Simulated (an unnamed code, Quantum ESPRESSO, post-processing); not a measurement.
# 1T-ZrS2, layer by layer, part 7 of 7

Aim: screening, gap and ionisation potential of 1T-ZrS2 against the number of layers.

Quantum ESPRESSO 7.5; plane-wave DFT, PBE, GBRV ultrasoft pseudopotentials; geometry by the unnamed code with PAW datasets.

So far. Step 13 (Potential by pp.x, 2 layers): The slope in the vacuum is 0.100 eV/Å for an applied 0.10 V/Å, as it should be. Step 14 (Band structure, 2 layers: no field): Along this path the valence top lies at Γ and the conduction bottom at M.

## Step 20: Electrostatic potential, 3 layers

Input file n3.f1.pot.in:

```
&inputpp
  prefix = 'n3.f1'
  outdir = './out'
  filplot = 'n3.f1.pot.dat'
  plot_num = 11
/
```

On the command line:

```bash
$ OMP_NUM_THREADS=1 mpirun -n 4 pp.x -in n3.f1.pot.in > n3.f1.pot.out
```

This step gave:

| Quantity | Value |
| --- | --- |
| slope of the potential above | 0.1000 eV/Å |
| upper vacuum line continued to the top atoms, over the valence top | 6.318 eV |
| slope of the potential below | 0.09999 eV/Å |
| lower vacuum line continued to the bottom atoms, over the valence top | 6.321 eV |

The slope in the vacuum is 0.100 eV/Å for an applied 0.10 V/Å, as it should be.

## Step 21: Band structure, 3 layers: no field

Input file n3.f0.bands.in:

```
&control
  prefix = 'n3.f0.bands'
  outdir = './out'
  pseudo_dir = './pseudo'
  calculation = 'bands'
  tefield = .true.
  dipfield = .true.
/
&system
  ibrav = 0
  nat = 9
  ntyp = 2
  ecutwfc = 40
  ecutrho = 200
  occupations = 'smearing'
  smearing = 'fd'
  degauss = 0.004
  edir = 3
  emaxpos = 0.97
  eopreg = 0.04
  eamp = 0.0
  nbnd = 40
/
&electrons
  conv_thr = 1e-07
  mixing_beta = 0.4
  electron_maxstep = 120
  mixing_mode = 'local-TF'
/
ATOMIC_SPECIES
  S   32.0600  s_pbe_v1.4.uspp.F.UPF
  Zr  91.2240  zr_pbe_v1.uspp.F.UPF
CELL_PARAMETERS angstrom
  3.63912337853222 0.00000000000000 -0.00000000000000
  -1.81956168926611 3.15157329331475 -0.00000000000000
  -0.00000000000000 -0.00000000000000 33.05241239050000
ATOMIC_POSITIONS crystal
  S   0.666666666667 0.333333333333 0.282219521039
  Zr  0.000000000000 -0.000000000000 0.326474349448
  S   0.333333333333 0.666666666667 0.370633341485
  S   0.666666666667 0.333333333333 0.455858625895
  Zr  -0.000000000000 0.000000000000 0.499999617589
  S   0.333333333333 0.666666666667 0.544140772292
  S   0.666666666667 0.333333333333 0.629367065240
  Zr  -0.000000000000 0.000000000000 0.673525894886
  S   0.333333333333 0.666666666667 0.717780812125
K_POINTS crystal_b
4
  0.0000000000 0.0000000000 0.0000000000 12
  0.5000000000 0.0000000000 0.0000000000 12
  0.3333333333 0.3333333333 0.0000000000 12
  0.0000000000 0.0000000000 0.0000000000 1
```

On the command line:

```bash
$ cp -r out/n3.f0.save out/n3.f0.bands.save
$ cp out/n3.f0.xml out/n3.f0.bands.xml
$ OMP_NUM_THREADS=1 mpirun -n 4 pw.x -nk 4 -in n3.f0.bands.in > n3.f0.bands.out
```

The program printed:

```text
[banner, memory and clock lines left out]
Program PWSCF v.7.5 starts

          URL

     Presently no symmetry can be used with electric field

     Atomic positions and unit cell read from directory:
     ./out/n3.f0.bands.save/

     G-vector sticks info

     bravais-lattice index     =            0
     lattice parameter (alat)  =       6.8769  a.u.
     unit-cell volume          =    2558.1379 (a.u.)^3
     number of atoms/cell      =            9
     number of atomic types    =            2
     number of electrons       =        72.00
     number of Kohn-Sham states=           40
     kinetic-energy cutoff     =      40.0000  Ry
     charge density cutoff     =     200.0000  Ry
     Exchange-correlation= SLA  PW   PBE  PBE
                           (   1   4   3   4   0   0   0)

     celldm(1)=   6.876947  celldm(2)=   0.000000  celldm(3)=   0.000000
     celldm(4)=   0.000000  celldm(5)=   0.000000  celldm(6)=   0.000000

     crystal axes: (cart. coord. in units of alat)
               a(1) = (   1.000000   0.000000  -0.000000 )
               a(2) = (  -0.500000   0.866025  -0.000000 )
               a(3) = (  -0.000000  -0.000000   9.082520 )

     reciprocal axes: (cart. coord. in units 2 pi/alat)
               b(1) = (  1.000000  0.577350  0.000000 )
               b(2) = (  0.000000  1.154701  0.000000 )
               b(3) = (  0.000000  0.000000  0.110102 )

     PseudoPot. # 1 for S  read from file:
     ./pseudo/s_pbe_v1.4.uspp.F.UPF
     Pseudo is Ultrasoft + core correction, Zval =  6.0
     Generated by new atomic code, or converted to UPF format
     Using radial grid of  907 points,  6 beta functions with:
                l(1) =   0
                l(2) =   0
                l(3) =   1
                l(4) =   1
                l(5) =   2
                l(6) =   2
     Q(r) pseudized with  8 coefficients,  rinner =    1.300   1.300   1.300
                                                       1.300   1.300

     PseudoPot. # 2 for Zr read from file:
     ./pseudo/zr_pbe_v1.uspp.F.UPF
     Pseudo is Ultrasoft + core correction, Zval = 12.0
     Generated by new atomic code, or converted to UPF format
     Using radial grid of  887 points,  6 beta functions with:
                l(1) =   0
                l(2) =   0
                l(3) =   1
                l(4) =   1
                l(5) =   2
                l(6) =   2
     Q(r) pseudized with  6 coefficients,  rinner =    1.200   1.200   1.200
                                                       1.200   1.200

     atomic species   valence    mass     pseudopotential
     S                 6.00    32.06000     S ( 1.00)
     Zr               12.00    91.22400     Zr( 1.00)

     No symmetry found

   Cartesian axes

     site n.     atom                  positions (alat units)
         1        S      tau(   1) = (   0.5000000   0.2886751   2.5632646  )
         2        Zr     tau(   2) = (   0.0000000   0.0000000   2.9652099  )
         3        S      tau(   3) = (  -0.0000000   0.5773503   3.3662849  )
         4        S      tau(   4) = (   0.5000000   0.2886751   4.1403453  )
         5        Zr     tau(   5) = (  -0.0000000   0.0000000   4.5412567  )
         6        S      tau(   6) = (  -0.0000000   0.5773503   4.9421697  )
         7        S      tau(   7) = (   0.5000000   0.2886751   5.7162392  )
         8        Zr     tau(   8) = (  -0.0000000   0.0000000   6.1173127  )
         9        S      tau(   9) = (  -0.0000000   0.5773503   6.5192589  )

     number of k points=    37  Fermi-Dirac smearing, width (Ry)=  0.0040
                       cart. coord. in units 2pi/alat
        k(    1) = (   0.0000000   0.0000000   0.0000000), wk =   0.0540541
        k(    2) = (   0.0416667   0.0240563   0.0000000), wk =   0.0540541
        k(    3) = (   0.0833333   0.0481125   0.0000000), wk =   0.0540541
        k(    4) = (   0.1250000   0.0721688   0.0000000), wk =   0.0540541
        k(    5) = (   0.1666667   0.0962250   0.0000000), wk =   0.0540541
        k(    6) = (   0.2083333   0.1202813   0.0000000), wk =   0.0540541
        k(    7) = (   0.2500000   0.1443376   0.0000000), wk =   0.0540541
        k(    8) = (   0.2916667   0.1683938   0.0000000), wk =   0.0540541
        k(    9) = (   0.3333333   0.1924501   0.0000000), wk =   0.0540541
        k(   10) = (   0.3750000   0.2165064   0.0000000), wk =   0.0540541
        k(   11) = (   0.4166667   0.2405626   0.0000000), wk =   0.0540541
        k(   12) = (   0.4583333   0.2646189   0.0000000), wk =   0.0540541
        k(   13) = (   0.5000000   0.2886751   0.0000000), wk =   0.0540541
        k(   14) = (   0.4861111   0.3127314   0.0000000), wk =   0.0540541
        k(   15) = (   0.4722222   0.3367877   0.0000000), wk =   0.0540541
        k(   16) = (   0.4583333   0.3608439   0.0000000), wk =   0.0540541
        k(   17) = (   0.4444444   0.3849002   0.0000000), wk =   0.0540541
        k(   18) = (   0.4305556   0.4089564   0.0000000), wk =   0.0540541
        k(   19) = (   0.4166667   0.4330127   0.0000000), wk =   0.0540541
        k(   20) = (   0.4027778   0.4570690   0.0000000), wk =   0.0540541
        k(   21) = (   0.3888889   0.4811252   0.0000000), wk =   0.0540541
        k(   22) = (   0.3750000   0.5051815   0.0000000), wk =   0.0540541
        k(   23) = (   0.3611111   0.5292377   0.0000000), wk =   0.0540541
        k(   24) = (   0.3472222   0.5532940   0.0000000), wk =   0.0540541
        k(   25) = (   0.3333333   0.5773503   0.0000000), wk =   0.0540541
        k(   26) = (   0.3055556   0.5292377   0.0000000), wk =   0.0540541
        k(   27) = (   0.2777778   0.4811252   0.0000000), wk =   0.0540541
        k(   28) = (   0.2500000   0.4330127   0.0000000), wk =   0.0540541
        k(   29) = (   0.2222222   0.3849002   0.0000000), wk =   0.0540541
        k(   30) = (   0.1944444   0.3367877   0.0000000), wk =   0.0540541
        k(   31) = (   0.1666667   0.2886751   0.0000000), wk =   0.0540541
        k(   32) = (   0.1388889   0.2405626   0.0000000), wk =   0.0540541
        k(   33) = (   0.1111111   0.1924501   0.0000000), wk =   0.0540541
        k(   34) = (   0.0833333   0.1443376   0.0000000), wk =   0.0540541
        k(   35) = (   0.0555556   0.0962250   0.0000000), wk =   0.0540541
        k(   36) = (   0.0277778   0.0481125   0.0000000), wk =   0.0540541
        k(   37) = (   0.0000000   0.0000000   0.0000000), wk =   0.0540541

     Dense  grid:   122297 G-vectors     FFT dimensions: (  32,  32, 288)

     Smooth grid:    87317 G-vectors     FFT dimensions: (  27,  27, 256)

     The potential is recalculated from file :
     ./out/n3.f0.bands.save/charge-density

[...]
-1.5604  -1.5164  -1.4195  -1.3869  -1.2940  -1.2449  -1.2147  -0.9979
    -0.8406  -0.5876  -0.4128  -0.2306   2.5228   2.6366   2.7335   4.1768

          k = 0.4028 0.4571 0.0000 ( 10951 PWs)   bands (ev):

   -47.9987 -47.9986 -47.9976 -26.1832 -26.1812 -26.1811 -26.0550 -26.0536
   -26.0536 -26.0270 -26.0251 -26.0250 -10.7167 -10.6621 -10.6350 -10.4045
   -10.3462 -10.3321  -3.1855  -3.1121  -3.1119  -2.5464  -2.4113  -2.3442
    -1.6158  -1.5939  -1.4952  -1.3804  -1.2998  -1.2453  -1.2204  -1.0953
    -0.9489  -0.5552  -0.4598  -0.3386   2.6884   2.7943   2.8834   4.1360

          k = 0.3889 0.4811 0.0000 ( 10937 PWs)   bands (ev):

   -47.9984 -47.9983 -47.9972 -26.1736 -26.1717 -26.1717 -26.0700 -26.0686
   -26.0685 -26.0261 -26.0242 -26.0241 -10.6730 -10.6232 -10.5994 -10.4217
   -10.3683 -10.3593  -3.0687  -3.0019  -2.9979  -2.5741  -2.4486  -2.3975
    -1.8037  -1.7308  -1.6386  -1.3379  -1.2737  -1.1981  -1.1929  -1.1172
    -0.9910  -0.5369  -0.5212  -0.4586   2.8549   2.9445   3.0130   4.0451

          k = 0.3750 0.5052 0.0000 ( 10957 PWs)   bands (ev):

   -47.9981 -47.9980 -47.9969 -26.1632 -26.1614 -26.1613 -26.0854 -26.0838
   -26.0838 -26.0253 -26.0234 -26.0233 -10.6289 -10.5851 -10.5654 -10.4407
   -10.3910 -10.3867  -2.9455  -2.8836  -2.8760  -2.5963  -2.4763  -2.4363
    -2.0048  -1.9106  -1.8087  -1.2718  -1.2300  -1.1686  -1.1442  -1.1027
    -0.9910  -0.5945  -0.5863  -0.5321   3.0176   3.0809   3.1154   3.9401

          k = 0.3611 0.5292 0.0000 ( 10933 PWs)   bands (ev):

   -47.9978 -47.9978 -47.9967 -26.1521 -26.1503 -26.1502 -26.1004 -26.0989
   -26.0988 -26.0246 -26.0227 -26.0227 -10.5863 -10.5505 -10.5356 -10.4619
   -10.4128 -10.4118  -2.8198  -2.7640  -2.7520  -2.6118  -2.4931  -2.4589
    -2.1938  -2.0921  -1.9764  -1.1956  -1.1896  -1.1519  -1.0880  -1.0748
    -0.9716  -0.7159  -0.6737  -0.5374   3.1634   3.1886   3.1924   3.8511

          k = 0.3472 0.5533 0.0000 ( 10925 PWs)   bands (ev):

   -47.9977 -47.9976 -47.9965 -26.1403 -26.1385 -26.1385 -26.1148 -26.1132
   -26.1131 -26.0242 -26.0223 -26.0222 -10.5473 -10.5236 -10.5147 -10.4865
   -10.4303 -10.4302  -2.7026  -2.6561  -2.6529  -2.6076  -2.5012  -2.4580
    -2.3542  -2.2558  -2.1143  -1.1597  -1.1441  -1.1160  -1.0469  -1.0403
    -0.9447  -0.8384  -0.7453  -0.5463   3.2183   3.2633   3.2822   3.8055

          k = 0.3333 0.5774 0.0000 ( 10929 PWs)   bands (ev):

   -47.9976 -47.9976 -47.9965 -26.1280 -26.1280 -26.1266 -26.1265 -26.1261
   -26.1260 -26.0240 -26.0222 -26.0221 -10.5144 -10.5143 -10.5103 -10.5102
   -10.4369 -10.4369  -2.6450  -2.6450  -2.5676  -2.5676  -2.5454  -2.4235
    -2.4235  -2.3586  -2.1741  -1.1446  -1.1446  -1.0660  -1.0274  -1.0274
    -0.9187  -0.9187  -0.7782  -0.5510   3.2288   3.2852   3.3211   3.8398

          k = 0.3056 0.5292 0.0000 ( 10927 PWs)   bands (ev):

   -47.9979 -47.9978 -47.9968 -26.1492 -26.1474 -26.1473 -26.1026 -26.1010
   -26.1010 -26.0247 -26.0229 -26.0228 -10.5745 -10.5430 -10.5191 -10.4765
   -10.4283 -10.4276  -2.7743  -2.7255  -2.7177  -2.6220  -2.4994  -2.4421
    -2.2507  -2.1344  -2.0027  -1.2114  -1.1814  -1.1803  -1.1215  -1.0174
    -0.8882  -0.7825  -0.6799  -0.5225   3.2024   3.2369   3.2461   3.6863

          k = 0.2778 0.4811 0.0000 ( 10951 PWs)   bands (ev):

   -47.9988 -47.9987 -47.9976 -26.1610 -26.1592 -26.1591 -26.0771 -26.0756
   -26.0755 -26.0270 -26.0251 -26.0251 -10.6335 -10.5929 -10.5347 -10.4850
   -10.4416 -10.4341  -2.8851  -2.8341  -2.8219  -2.6488  -2.4859  -2.3840
    -2.0120  -1.8748  -1.7386  -1.3295  -1.3042  -1.2461  -1.2088  -1.0547
    -0.8944  -0.5671  -0.5076  -0.4322   3.1313   3.1580   3.1601   3.5418

          k = 0.2500 0.4330 0.0000 ( 10939 PWs)   bands (ev):

   -48.0003 -48.0002 -47.9991 -26.1617 -26.1599 -26.1598 -26.0530 -26.0516
   -26.0515 -26.0303 -26.0284 -26.0284 -10.6900 -10.6621 -10.5419 -10.5236
   -10.4938 -10.4799  -2.8919  -2.8433  -2.8099  -2.6861  -2.4903  -2.3223
    -1.8368  -1.6657  -1.5176  -1.4203  -1.3519  -1.2740  -1.2505  -1.1184
    -0.9366  -0.3417  -0.3127  -0.2874   3.0380   3.0750   3.0930   3.4107

          k = 0.2222 0.3849 0.0000 ( 10959 PWs)   bands (ev):

   -48.0024 -48.0024 -48.0013 -26.1508 -26.1490 -26.1489 -26.0418 -26.0399
   -26.0398 -26.0241 -26.0228 -26.0227 -10.7740 -10.7542 -10.5822 -10.5793
   -10.5463 -10.5317  -2.8136  -2.7936  -2.6919  -2.6592  -2.5051  -2.2923
    -1.8523  -1.5809  -1.4621  -1.3937  -1.3251  -1.1918  -1.1803  -1.1155
    -0.9697  -0.1280  -0.1057  -0.0945   2.9308   2.9915   3.0458   3.2910

          k = 0.1944 0.3368 0.0000 ( 10949 PWs)   bands (ev):

   -48.0051 -48.0051 -48.0040 -26.1290 -26.1273 -26.1272 -26.0478 -26.0458
   -26.0458 -26.0044 -26.0032 -26.0031 -10.9291 -10.8551 -10.7117 -10.6490
   -10.5628 -10.5152  -2.8429  -2.6607  -2.5949  -2.4708  -2.3563  -2.2901
    -2.0354  -1.6775  -1.4571  -1.3773  -1.2422  -1.0436  -1.0114  -0.9771
    -0.9154   0.0670   0.1015   0.1183   2.8480   2.9255   3.0038   3.1849

          k = 0.1667 0.2887 0.0000 ( 10933 PWs)   bands (ev):

   -48.0082 -48.0081 -48.0071 -26.0984 -26.0968 -26.0967 -26.0566 -26.0545
   -26.0545 -25.9857 -25.9845 -25.9845 -11.1091 -11.0033 -10.8715 -10.6864
   -10.5615 -10.4879  -2.8589  -2.7382  -2.3637  -2.3619  -2.2308  -2.1565
    -2.0216  -1.8128  -1.5785  -1.3147  -1.1645  -0.9688  -0.7668  -0.7326
    -0.7076   0.1996   0.2853   0.3433   2.8110   2.8912   2.9679   3.0985

          k = 0.1389 0.2406 0.0000 ( 10889 PWs)   bands (ev):

   -48.0114 -48.0114 -48.0103 -26.0661 -26.0640 -26.0639 -26.0620 -26.0605
   -26.0604 -25.9696 -25.9685 -25.9684 -11.2951 -11.1721 -11.0422 -10.7029
   -10.5510 -10.4543  -2.8780  -2.8486  -2.3838  -2.3808  -2.0916  -2.0438
    -1.7796  -1.7606  -1.6826  -1.1672  -1.0491  -0.8928  -0.4791  -0.4219
    -0.4158   0.2319   0.4113   0.5571   2.8131   2.8820   2.9387   3.0222

          k = 0.1111 0.1925 0.0000 ( 10845 PWs)   bands (ev):

   -48.0146 -48.0145 -48.0135 -26.0754 -26.0732 -26.0731 -26.0238 -26.0225
   -26.0224 -25.9564 -25.9554 -25.9553 -11.4704 -11.3375 -11.2071 -10.7093
   -10.5359 -10.4189  -3.0609  -2.8488  -2.4119  -2.3800  -2.0517  -2.0300
    -1.7130  -1.6850  -1.6732  -0.7980  -0.7586  -0.6794  -0.1719  -0.0938
    -0.0829   0.1557   0.4496   0.7223   2.8273   2.8739   2.9023   2.9247

          k = 0.0833 0.1443 0.0000 ( 10825 PWs)   bands (ev):

   -48.0174 -48.0173 -48.0163 -26.0837 -26.0815 -26.0814 -25.9881 -25.9869
   -25.9868 -25.9462 -25.9452 -25.9452 -11.6215 -11.4826 -11.3517 -10.7109
   -10.5204 -10.3860  -3.2395  -2.9046  -2.4389  -2.2807  -2.0188  -2.0098
    -1.7355  -1.6983  -1.6966  -0.3496  -0.3249  -0.2569  -0.0573   0.1802
     0.2227   0.2554   0.4030   0.8108   2.7885   2.8146   2.8185   2.8352

          k = 0.0556 0.0962 0.0000 ( 10803 PWs)   bands (ev):

   -48.0195 -48.0195 -48.0185 -26.0902 -26.0879 -26.0879 -25.9590 -25.9579
   -25.9578 -25.9390 -25.9381 -25.9380 -11.7375 -11.5951 -11.4638 -10.7105
   -10.5072 -10.3595  -3.3822  -2.9867  -2.4950  -2.0959  -1.9424  -1.9361
    -1.7869  -1.7459  -1.7393  -0.3327   0.0515   0.1945   0.2394   0.3191
     0.4464   0.5308   0.5570   0.8238   2.6415   2.6690   2.6886   2.7209

          k = 0.0278 0.0481 0.0000 ( 10793 PWs)   bands (ev):

   -48.0209 -48.0208 -48.0198 -26.0944 -26.0921 -26.0920 -25.9399 -25.9389
   -25.9389 -25.9347 -25.9338 -25.9337 -11.8103 -11.6661 -11.5347 -10.7097
   -10.4984 -10.3424  -3.4729  -3.0499  -2.5469  -1.8977  -1.8646  -1.8482
    -1.8257  -1.7855  -1.7762  -0.5756   0.0774   0.5489   0.5921   0.6512
     0.6706   0.7369   0.7719   0.8019   2.5275   2.5512   2.5686   2.5727

          k = 0.0000 0.0000 0.0000 ( 10781 PWs)   bands (ev):

   -48.0214 -48.0213 -48.0203 -26.0958 -26.0935 -26.0934 -25.9333 -25.9333
   -25.9324 -25.9324 -25.9323 -25.9323 -11.8351 -11.6903 -11.5590 -10.7094
   -10.4954 -10.3364  -3.5040  -3.0730  -2.5669  -1.8441  -1.8441  -1.8009
    -1.8009  -1.7904  -1.7904  -0.6917   0.0323   0.7110   0.7110   0.7599
     0.8030   0.8030   0.8563   0.8563   2.4851   2.4851   2.5117   2.5117

     XML data file, pseudopotentials, collected wavefunctions

[key lines of the parts left out:]
Dipole field         -0.0000 Ry au,
```

Numbers from this step:

| Property | Result |
| --- | --- |
| dipole along the normal | 0 e·Å |
| valence top, on the run's zero | 0.8563 eV |
| conduction bottom, on the run's zero | 1.832 eV |
| gap by band count | 0.9756 eV |

Band numbers count within the set of bands kept for display. The electronic bands at the labelled points (eV, zero at the highest filled level of the SCF mesh; v1 is the highest filled band, c1 the lowest empty one):

| point | v4 | v3 | v2 | v1 | c1 | c2 | c3 | c4 |
| --- | --- | --- | --- | --- | --- | --- | --- | --- |
| Γ | -0.05 | -0.05 | 0.00 | 0.00 | 1.63 | 1.63 | 1.66 | 1.66 |
| halfway | -0.82 | -0.78 | -0.54 | -0.28 | 1.41 | 1.44 | 1.47 | 2.80 |
| M | -1.13 | -0.97 | -0.86 | -0.79 | 0.98 | 1.06 | 1.11 | 3.43 |
| halfway | -1.70 | -1.44 | -1.27 | -1.09 | 1.67 | 1.78 | 1.88 | 3.32 |
| K | -1.78 | -1.78 | -1.63 | -1.41 | 2.37 | 2.43 | 2.46 | 2.98 |
| halfway | -1.56 | -0.66 | -0.57 | -0.51 | 1.95 | 2.03 | 2.11 | 2.24 |
| Γ | -0.05 | -0.05 | 0.00 | 0.00 | 1.63 | 1.63 | 1.66 | 1.66 |

Along this path the valence top lies at Γ and the conduction bottom at M.

## Step 22: Polarisability from the dipole between 0 and 0.1 V/A, 3 layers

Read from the output:

* polarisability a cell: 13.16 Å³
* sheet polarisability 4πα/A: 14.42 Å

The change of the potential energy, second field less first by z:

| z (Å) | change of the potential energy, second field less first (eV) |
| --- | --- |
| 0 | -0.466 |
| 2 | -0.731 |
| 4 | -0.531 |
| 6 | -0.331 |
| 8 | -0.145 |
| 10 | -0.0954 |
| 12 | -0.0844 |
| 14 | -0.0296 |
| 16 | -0.00319 |
| 18 | 0.00701 |
| 20 | 0.0698 |
| 22 | 0.0877 |
| 24 | 0.101 |
| 26 | 0.228 |
| 28 | 0.426 |
| 30 | 0.626 |
| 32 | 0.826 |

## Step 23: The series side by side

All levels:

| level | sheet polarisability (Å) | gap without a field (eV) | vacuum over the valence top of the mesh (eV) |
| --- | --- | --- | --- |
| 1 layer | 4.7 | 1.206 | 6.473 |
| 2 layers | 9.558 | 1.015 | 6.382 |
| 3 layers | 14.42 | 0.9756 | 6.375 |

## Step 24: Worked from the printed numbers

From 2 to 3 layers, over the growth of the distance between the outermost mean planes: (14.424 − 9.558) Å / 5.739 Å = 0.848 = 1 − 1/ε, so ε = 6.6.

## Step 25: Outcome

- 4πα/A of 1 layer: 4.70 Å
- gap along the path, 1 layer: 1.21 eV
- Kohn-Sham ionisation potential, 1 layer: 6.47 eV
- 4πα/A of 2 layers: 9.56 Å
- gap along the path, 2 layers: 1.02 eV
- Kohn-Sham ionisation potential, 2 layers: 6.38 eV
- 4πα/A of 3 layers: 14.42 Å
- gap along the path, 3 layers: 0.98 eV
- Kohn-Sham ionisation potential, 3 layers: 6.38 eV

In words: The sheet polarisability 4πα/A grows as 4.70, 9.56 and 14.42 Å for 1, 2 and 3 layers (PBE, GBRV ultrasoft). The last layer adds 5.74 Å between the outermost mean planes and 4.87 Å of 4πα/A; 1 − 1/ε = 0.848 gives ε = 6.6 along the normal for the stacked crystal at this spacing. The gap runs 1.21, 1.02 and 0.98 eV. The single layer was relaxed under plain PBE (a = 3.686 Å), the stacks with a dispersion correction (a = 3.641 Å for two layers), so the first step mixes stacking with a strain of -1.2 %. The nearest atoms of neighbouring layers lie 3.51 Å apart. With 1 − 1/ε so near one, ε is touchy: 0.1 Å more spacing would give ε = 6.0. One stacking was chosen. The ions are clamped in the field. Semilocal gaps are too small and shrink less with thickness than quasiparticle gaps, which also feel the screening by neighbours. Spin-orbit coupling is left out; depending on the atoms that carry the levels of interest, it can split and shift them by tens to hundreds of meV.

[Logs are printed without paths, hosts, clocks, repeated set-up lines and the standing remarks that a program may print on its own settings, such as how far it seeks lower states.]

[Hosts, paths, dates, database ids (printed as entryN), source tags and the programs' standing remarks are cut or masked in the printed files.]

[Maps of the electrostatic potential energy from the unnamed code leave out the sawtooth potential of an applied field or a dipole correction, so their vacuum need not be flat; planar profiles and work functions include it.]
